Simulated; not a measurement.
# V wire of staggered 4-rings: bands by functional and under strain, part 2 of 3

Aim: is the V wire of staggered 4-rings a metal or a semiconductor?

DFT PBE, plane waves, PAW; relaxation of a wire's period (the session's first sound run).

So far. Step 2 (Relaxing the period): The cell's length comes to 4.455 Å with no moment.

### Step 3. The perfect wire

This step: DFT PBE, plane waves, PAW; channels and complex bands of a perfect wire.

At the relaxed period the Bloch states of the perfect wire are found at each energy: those that move forward count the open channels, and those that decay describe how a disturbance dies away inside the wire itself. An energy step of 0.035 eV is under the 0.039 eV that the program asks for its thermal average at 300 K.

Input file input.yaml:

```yaml
crystal:
  lattice:
    - [10.389, 0.0, 0.0]
    - [0.0, 10.389, 0.0]
    - [0.0, 0.0, 4.4550080422]
  atoms:
    - { symbol: V, position: [0.34098709, 0.499987844, 0.0] }
    - { symbol: V, position: [0.499987844, 0.658988598, 0.0] }
    - { symbol: V, position: [0.499987844, 0.34098709, 0.0] }
    - { symbol: V, position: [0.658988598, 0.499987844, 0.0] }
    - { symbol: V, position: [0.387482273, 0.612493415, 0.5] }
    - { symbol: V, position: [0.387482273, 0.387482273, 0.5] }
    - { symbol: V, position: [0.612493415, 0.612493415, 0.5] }
    - { symbol: V, position: [0.612493415, 0.387482273, 0.5] }
kpoints:
  mp_grid: { grid: [1, 1, 18] }
  band_path: { path: ["Γ", Z], npoints: 50 }
scf:
  occupations: { method: fermi_dirac, width: 0.05 }
hamiltonian:
  xc: pbe
output:
  transmission:
    e_range: [-2, 2]
    de: 0.035
    kmesh: [1, 1]
    reduced_basis: true
    leads: [[0, 0]]
  dos: { e_range: [-5, 4] }
  write_potential: true
  write_density: true
  volumetric_format: npy
  elf: true
```

On the command line:

```sh
> dft run input.yaml --threads 8 --pin off --max-ram 16384MiB --backend cpu --events-out ev --progress --plain --runs-dir out
```

Numbers of over 12 decimals in the logs are rounded to 6 here.

Log:

```text
[...]
Crystal: 8 atoms, lattice volume = 480.835 Å³
Basis set: ecut = 420 eV, 9419 PW (Γ)
Bands: 63, of which v1, the nominal top of the filled ones, is band 52 counted from 1 (51 counted from 0)
Symmetry: 16 space group operations
[...]
k-points: 10 of 18
[...]
SCF iter   1: F=—  HF=-23284.757276 eV  |F-HF|=—  |Δ(HF+E_count)|=         —  Δρ=1.10e-2  dr2=9.06e-1  ethr=1.77e-3  ⟨swp⟩=8.7  Hψ=2595  notcnv=0
[...]
SCF iter   9: F=-23284.619390 eV  HF=-23284.619390 eV  |F-HF|=3.03e-8  |Δ(HF+E_count)|=   2.44e-7  Δρ=2.07e-6  dr2=9.17e-9  ethr=9.62e-11  ⟨swp⟩=7.1  Hψ=1723  notcnv=0
SCF 1 converged in 9 iterations: F = -23284.619390 eV  dr2 = 9.17e-9
[...]
NSCF: frozen V_eff on 51 k-points
transmission: 6 of 36 steps passed
transmission: 12 of 36 steps passed
[...]
transmission: 36 of 36 steps passed
WARN: The output density's exchange-correlation potential varies sharply where the density is thin. Do not read a vacuum level from v_tot or v_xc, or from such a field of the output density. On a cell that repeats whose density bears no net charge and no dipole along the vacuum's axis use v_es (v_loc + v_h of the components); under efield.dipole_correction with no amplitude use v_es + v_field, which holds any externa [...]
SCF converged after 9 iterations
Free energy (F): -23284.619390 eV
[...]
Internal energy: -23284.513049 eV  (E = F + TS)
E sigma→0 (E₀):  -23284.566219 eV
Entropy (-TS):   -0.106341 eV (-13.293 meV/atom)
Fermi energy:    1.037418 eV
[...]
--- Band table (eV; the first three rows and the last of 10) ---
  k-point 0: bands = [... 48 lower, 0.5631, 0.7456, 0.8119, 0.8192, 1.1112, 1.1112, 1.3014, 1.3014, ... 7 higher]
  k-point 1: bands = [... 48 lower, 0.5183, 0.7769, 0.8451, 0.9140, 1.1701, 1.1701, 1.2933, 1.2933, ... 7 higher]
  k-point 2: bands = [... 48 lower, 0.4528, 0.6831, 1.0449, 1.1108, 1.2673, 1.2673, 1.2960, 1.2960, ... 7 higher]
  k-point 9: bands = [... 48 lower, 0.2394, 0.2394, 0.8102, 0.8102, 0.8108, 0.8108, 1.9028, 1.9293, ... 7 higher]
--- Transmission ---
  basis      : 949 plane waves across, 6 finite elements along
  points     : 1, standing for a mesh of 1 x 1
  filling    : by the input's occupations and mesh, since the crystals that have channels conduct as metals do. If one of these is a semiconductor, that mesh has misplaced its level
  energies   : 115 from -2.000000 to 1.990000 eV about the Fermi level, 0.035000 eV apart; the leads are filled to 0.000000 eV, and channels, transmission and decay are at -0.005000 eV
  crystal 0  : V8, at the sites [0, 0], period 4.4550 Å: whole cells are its period
    offset         : up to 0.0000 Å between an atom of the period and one for which it stands
    filled         : 4.6 meV under the level at which it is neutral
    channels       : 6.000000e0 a spin
    conductance    : 4.3855e14 S/m² at 300 K; may be off by some 0.0 % by where its bands' edges are placed, 0.3 % from the distance to neutral
```

The job ended after 3.4 min (8 threads of Arm Neoverse V2, shared host; peak memory 3.4 GiB).

Numbers from this step:

```
energy at zero smearing                                  : -23284.5662 eV
channels at the energy nearest the Fermi level, one spin : 6
conductance of the lead as this run defines it           : 6.109 G₀
band gap                                                 : 0 eV
```

Open channels of the lead, one spin against energy, zero at the Fermi level:

```csv
energy (eV),"open channels of the lead, one spin"
-2.000,5
-1.790,6
-1.615,4
-1.405,4
-1.195,0
-0.985,2
-0.810,2
-0.600,5
-0.390,1
-0.215,6
-0.005,6
0.205,8
0.415,2
0.590,5
0.800,9
1.010,7
1.185,7
1.395,3
1.605,6
1.815,8
```

The slowest values at each energy, most degenerate partners merged, listed up to 1.5 1/Å. Im kz of the slowest decaying states against energy, zero at the Fermi level:

| energy (eV) | decay 1 (Å⁻¹) | decay 2 (Å⁻¹) | decay 3 (Å⁻¹) | decay 4 (Å⁻¹) |
| --- | --- | --- | --- | --- |
| -2.0000 | 0.178 | 0.405 | 0.705 | 0.727 |
| -1.7550 | 0.385 | 0.630 | 0.635 | 0.716 |
| -1.5100 | 0.176 | 0.340 | 0.504 | 0.553 |
| -1.2650 | 0.258 | 0.271 | 0.273 | 0.453 |
| -0.9850 | 0.133 | 0.199 | 0.269 | 0.310 |
| -0.7400 | 0.00415 | 0.0709 | 0.0755 | 0.147 |
| -0.4950 | 0.0836 | 0.0957 | 0.142 | 0.174 |
| -0.2500 | 0.0412 | 0.117 | 0.216 | 0.240 |
| -0.0050 | 0.0800 | 0.176 | 0.224 | 0.224 |
| 0.2400 | 0.155 | 0.216 | 0.231 | 0.259 |
| 0.4850 | 0.0605 | 0.192 | 0.254 | 0.338 |
| 0.7650 | 0.135 | 0.256 | 0.409 | 0.461 |
| 1.0100 | 0.145 | 0.215 | 0.222 | 0.237 |
| 1.2550 | 0.0871 | 0.193 | 0.206 | 0.260 |
| 1.5000 | 0.0903 | 0.119 | 0.234 | 0.234 |
| 1.7450 | 0.0512 | 0.161 | 0.236 | 0.280 |

The electronic bands at the labelled points (eV, zero at the Fermi level):

| point | band 50 | band 51 | band 52 | band 53 | band 54 | band 55 | band 56 | band 57 |
| --- | --- | --- | --- | --- | --- | --- | --- | --- |
| Γ | -0.29 | -0.23 | -0.22 | 0.07 | 0.07 | 0.26 | 0.26 | 0.42 |
| halfway | -0.68 | 0.10 | 0.10 | 0.10 | 0.10 | 0.50 | 0.56 | 0.79 |
| Z | -0.80 | -0.23 | -0.23 | -0.23 | -0.23 | 0.87 | 0.89 | 1.00 |

ELF in the ca plane at fractional y = 0.387, with atoms of V within 0.2 Å of it. It is the smooth field of the valence electrons, not physical close to the nuclei.

Ten even steps from '_' (0.00) to '@' (0.74), each cell a mean:
```
____________________________
____________________________
______..................____
....::::::::::::::::::::....
::::--====--------====----::
::--==++==--::::::--====----
::--====--..::::..::==++--::
::--====::--####++::::++==::
--==**==--##@@@@@@++::++**==
--==**==--##@@@@@@++--++++==
**==--==--==**##++--------++
@@##----++==----==++++::==%%
%%**----==--====--====::==##
==--====--++@@@@%%==--====--
==++**==--%%@@@@@@**--****==
--==++==::**@@@@%%==::++++--
::--====::::====--..--++==::
::--==++==::....::--==++----
::----====--------======----
::::::------------------::::
..........::::::::::........
____________________________
____________________________
____________________________
```
Columns run along c (4.5 Å), rows up along a (10.4 Å). Atoms in or near the plane, at fractional coordinates: V at (0.50, 0.39), V at (0.50, 0.61).

Electrostatic potential energy in the ca plane at fractional y = 0.387, with atoms of V within 0.2 Å of it. With pseudopotentials it is smooth inside the atoms' cores, unlike the true potential.

Values in eV, 24 rows by 14 columns, each cell a mean:
```
  5   5   5   5   5   5   5   5   5   5   5   5   5   5
  5   5   5   5   5   5   5   5   5   5   5   5   5   5
  5   5   5   5   5   5   5   5   5   5   5   5   5   5
  4   4   4   5   5   5   5   5   5   5   5   5   4   4
  4   4   4   4   4   4   4   4   4   4   4   4   4   4
  3   3   3   4   3   3   2   2   3   3   3   3   3   3
  1   1   2   2   1  -1  -4  -5  -3   0   2   2   2   1
 -1   0   1   0  -4 -16 -25 -26 -22 -11  -2   1   1  -1
 -2  -1   0  -2 -13 -29 -26 -24 -29 -24  -7   0   0  -1
 -6  -4  -1  -2 -13 -29 -26 -23 -28 -24  -7  -1  -2  -5
-25 -19  -8  -2  -5 -18 -27 -28 -24 -12  -3  -3 -13 -22
-30 -29 -18  -3  -1  -3  -7  -9  -6  -2  -1  -7 -24 -30
-30 -27 -14  -3  -2  -8 -16 -18 -13  -5  -1  -6 -20 -29
-16 -11  -4  -2  -9 -25 -29 -28 -29 -20  -5  -2  -6 -13
 -3  -1   0  -2 -15 -29 -24 -20 -27 -26  -8   0  -1  -2
 -2  -1   1  -1  -9 -25 -29 -28 -29 -19  -5   0   0  -1
  0   0   1   1  -1  -7 -15 -17 -12  -5   0   1   1   0
  2   2   3   3   2   1   0   0   0   2   3   3   2   2
  3   3   4   4   4   4   3   3   4   4   4   4   4   3
  4   4   4   4   5   5   5   4   5   5   5   4   4   4
  4   5   5   5   5   5   5   5   5   5   5   5   5   5
  5   5   5   5   5   5   5   5   5   5   5   5   5   5
  5   5   5   5   5   5   5   5   5   5   5   5   5   5
  5   5   5   5   5   5   5   5   5   5   5   5   5   5
```
Columns run along c (4.5 Å; values clipped at the 3rd and 97th percentile), rows up along a (10.4 Å). Atoms in or near the plane, at fractional coordinates: V at (0.50, 0.39), V at (0.50, 0.61).

Valence density in the ca plane at fractional y = 0.387, with atoms of V within 0.2 Å of it. It is the smooth field of the valence electrons, not physical close to the nuclei.

Ten steps, logarithmic in the rise over the least value, from '_' (0 e/Å³) to '@' (14 e/Å³), each cell a mean:
```
____________________________
____________________________
____________________________
____________________________
____________________________
____________________________
..............::............
........::==****++--::......
::::::::--**@@@@%%++::::::::
--::::::--##@@@@%%++--::::--
++==--::--==**##++--::::--++
##**==::::::------::::--++##
##**--::::--======--::::==**
==--::::--++%%%%##==::::----
::::::::==##@@@@%%**--::::::
::::::::--++%%%%##==::::::::
..........::--==--::........
..________........__________
____________________________
____________________________
____________________________
____________________________
____________________________
____________________________
```
Columns run along c (4.5 Å), rows up along a (10.4 Å). Atoms in or near the plane, at fractional coordinates: V at (0.50, 0.39), V at (0.50, 0.61).

By hand: the program gives 4.3855 × 10^14 S/m² over the cell's cross-section of 107.93 Å² = 1.079 × 10^-18 m², so one cell conducts 4.733 × 10^-4 S. Divided by G0 = 2e²/h = 7.748 × 10^-5 S this is 6.11 G0, a resistance of 2.11 kΩ.

At the computed energy nearest the Fermi level there are 6 channels a spin, and the thermal average gives 6.11 G₀.

### Step 4. Levels at the same atoms, level LDA, cutoff 420 eV

This step: DFT LDA, plane waves, PAW; bands of a perfect wire at the PBE geometry.

The atoms stay at the PBE geometry and the functional changes. At fixed atoms LDA and the gradient-corrected functionals usually give like bands; this run checks that. Against the first PBE run of this kind, the mesh along the wire has 14 points against 18.

input.yaml, the sections that differ from step 3:

```yaml
kpoints:
  mp_grid: { grid: [1, 1, 14] }
  band_path: { path: ["Γ", Z], npoints: 50 }
hamiltonian:
  xc: lda
# crystal, scf: as in step 3
# output: removed
```

Log:

```text
[...]
Crystal: 8 atoms, lattice volume = 480.835 Å³
Basis set: ecut = 420 eV, 9419 PW (Γ)
Bands: 63, of which v1, the nominal top of the filled ones, is band 52 counted from 1 (51 counted from 0)
Symmetry: 16 space group operations
[...]
k-points: 8 of 14
[...]
SCF iter   1: F=—  HF=-22867.346435 eV  |F-HF|=—  |Δ(HF+E_count)|=         —  Δρ=1.22e-2  dr2=8.42e-1  ethr=1.77e-3  ⟨swp⟩=8.9  Hψ=2142  notcnv=0
[...]
SCF iter   9: F=-22867.182219 eV  HF=-22867.182219 eV  |F-HF|=4.33e-9  |Δ(HF+E_count)|=   4.44e-8  Δρ=2.24e-6  dr2=1.03e-8  ethr=9.62e-11  ⟨swp⟩=6.8  Hψ=1294  notcnv=0
SCF 1 converged in 9 iterations: F = -22867.182219 eV  dr2 = 1.03e-8
[...]
SCF converged after 9 iterations
Free energy (F): -22867.182219 eV
[...]
Internal energy: -22867.074271 eV  (E = F + TS)
E sigma→0 (E₀):  -22867.128245 eV
Entropy (-TS):   -0.107948 eV (-13.493 meV/atom)
Fermi energy:    0.774533 eV
[...]
--- Band table (eV; the first three rows and the last of 8) ---
  k-point 0: bands = [... 48 lower, 0.2743, 0.5130, 0.5463, 0.5886, 0.8363, 0.8363, 1.0445, 1.0445, ... 7 higher]
  k-point 1: bands = [... 48 lower, 0.2093, 0.4874, 0.6619, 0.7318, 0.9252, 0.9252, 1.0287, 1.0287, ... 7 higher]
  k-point 2: bands = [... 48 lower, 0.1558, 0.3404, 0.9307, 0.9840, 0.9840, 0.9978, 1.0780, 1.0780, ... 7 higher]
  k-point 7: bands = [... 48 lower, -0.0088, -0.0088, 0.5454, 0.5454, 0.5460, 0.5460, 1.6646, 1.6903, ... 7 higher]
```

Wall time 8.7 s (8 threads); peak memory 1.8 GiB; 67 s of CPU time.

This step gave:

* energy at zero smearing: -22867.1282 eV

Electronic bands along the path, in eV, zero at the Fermi level:

```
  point  band 50  band 51  band 52  band 53  band 54  band 55  band 56  band 57
      Γ    -0.26    -0.23    -0.19     0.06     0.06     0.27     0.27     0.41
halfway    -0.69     0.10     0.10     0.10     0.10     0.52     0.58     0.76
      Z    -0.78    -0.23    -0.23    -0.23    -0.23     0.89     0.92     0.98
```

Bands cross the Fermi level, as under PBE at the relaxed period.

### Step 5. Levels at the same atoms, level PBEsol, cutoff 420 eV

This step: DFT PBEsol, plane waves, PAW; bands of a perfect wire at the PBE geometry.

The atoms stay at the PBE geometry and the functional changes. At fixed atoms LDA and the gradient-corrected functionals usually give like bands; this run checks that. Against the first PBE run of this kind, the mesh along the wire has 14 points against 18.

Changes to input.yaml since step 4:

```diff
@@ -20,2 +20,2 @@
 hamiltonian:
-  xc: lda
+  xc: pbesol
```

Log:

```text
[...]
Crystal: 8 atoms, lattice volume = 480.835 Å³
Basis set: ecut = 420 eV, 9419 PW (Γ)
Bands: 63, of which v1, the nominal top of the filled ones, is band 52 counted from 1 (51 counted from 0)
Symmetry: 16 space group operations
[...]
k-points: 8 of 14
[...]
--- Band table (eV; the first three rows and the last of 8) ---
  k-point 0: bands = [... 48 lower, 0.4683, 0.6697, 0.7411, 0.7412, 1.0328, 1.0328, 1.2294, 1.2294, ... 7 higher]
  k-point 1: bands = [... 48 lower, 0.4019, 0.6830, 0.8207, 0.8864, 1.1226, 1.1226, 1.2154, 1.2154, ... 7 higher]
  k-point 2: bands = [... 48 lower, 0.3449, 0.5376, 1.0903, 1.1535, 1.1726, 1.1726, 1.2704, 1.2704, ... 7 higher]
  k-point 7: bands = [... 48 lower, 0.1542, 0.1542, 0.7346, 0.7346, 0.7349, 0.7349, 1.8245, 1.8512, ... 7 higher]
[key lines of the parts left out:]
SCF converged after 9 iterations
Free energy (F): -23066.370862 eV
Fermi energy:    0.957397 eV
```

Run time: 8.9 s. Hardware: 8 threads; peak memory 1.8 GiB.

Bands cross the Fermi level, as under PBE at the relaxed period.

### Step 6. Levels at the same atoms, level r2SCAN, cutoff 500 eV

This step: DFT r2SCAN, plane waves, PAW; bands of a perfect wire at the PBE geometry.

The atoms stay at the PBE geometry and the functional changes. r2SCAN also reads the kinetic-energy density; it often gives larger moments and wider gaps than PBE, at a higher cost. Against the first PBE run of this kind, the cutoff is 500 eV against 420 and the mesh along the wire has 14 points against 18.

Changes to input.yaml since step 5:

```diff
@@ -20,2 +20,2 @@
 hamiltonian:
-  xc: pbesol
+  xc: r2scan
```

Log:

```text
[...]
Crystal: 8 atoms, lattice volume = 480.835 Å³
Basis set: ecut = 500 eV, 12173 PW (Γ), exchange–correlation on 320×320×144 points (64 copies of the dense FFT grid, shifted against one another)
Bands: 63, of which v1, the nominal top of the filled ones, is band 52 counted from 1 (51 counted from 0)
Symmetry: 16 space group operations
[...]
k-points: 8 of 14
[...]
--- Band table (eV; the first three rows and the last of 8) ---
  k-point 0: bands = [... 48 lower, 0.5831, 0.6276, 0.7070, 0.7598, 1.1268, 1.1268, 1.2393, 1.2393, ... 7 higher]
  k-point 1: bands = [... 48 lower, 0.4976, 0.7051, 0.7922, 0.8651, 1.2210, 1.2210, 1.2392, 1.2392, ... 7 higher]
  k-point 2: bands = [... 48 lower, 0.3888, 0.5656, 1.0754, 1.1476, 1.1963, 1.1963, 1.3616, 1.3616, ... 7 higher]
  k-point 7: bands = [... 48 lower, 0.1346, 0.1346, 0.7611, 0.7611, 0.7624, 0.7624, 1.8585, 1.8947, ... 7 higher]
[key lines of the parts left out:]
SCF converged after 9 iterations
Free energy (F): -23320.598152 eV
Fermi energy:    0.989305 eV
```

Elapsed: 17 s, on 8 threads; peak memory 2.9 GiB.

The electronic bands at the labelled points (eV, zero at the Fermi level):

```csv
point,band 48,band 50,band 51,band 52,band 53,band 54,band 55,band 56
Γ,-0.41,-0.36,-0.28,-0.23,0.14,0.14,0.25,0.25
halfway,-0.71,-0.67,0.10,0.10,0.12,0.12,0.47,0.54
Z,-0.86,-0.85,-0.23,-0.23,-0.23,-0.23,0.87,0.91
```

Bands cross the Fermi level, as under PBE at the relaxed period.

(Part 2 of 3 ends here.)

[Logs are printed without paths, hosts, clocks, repeated set-up lines and the standing remarks that a program may print on its own settings, such as how far it seeks lower states.]

[Hosts, paths, dates, database ids (printed as entryN), source tags and the programs' standing remarks are cut or masked in the printed files.]
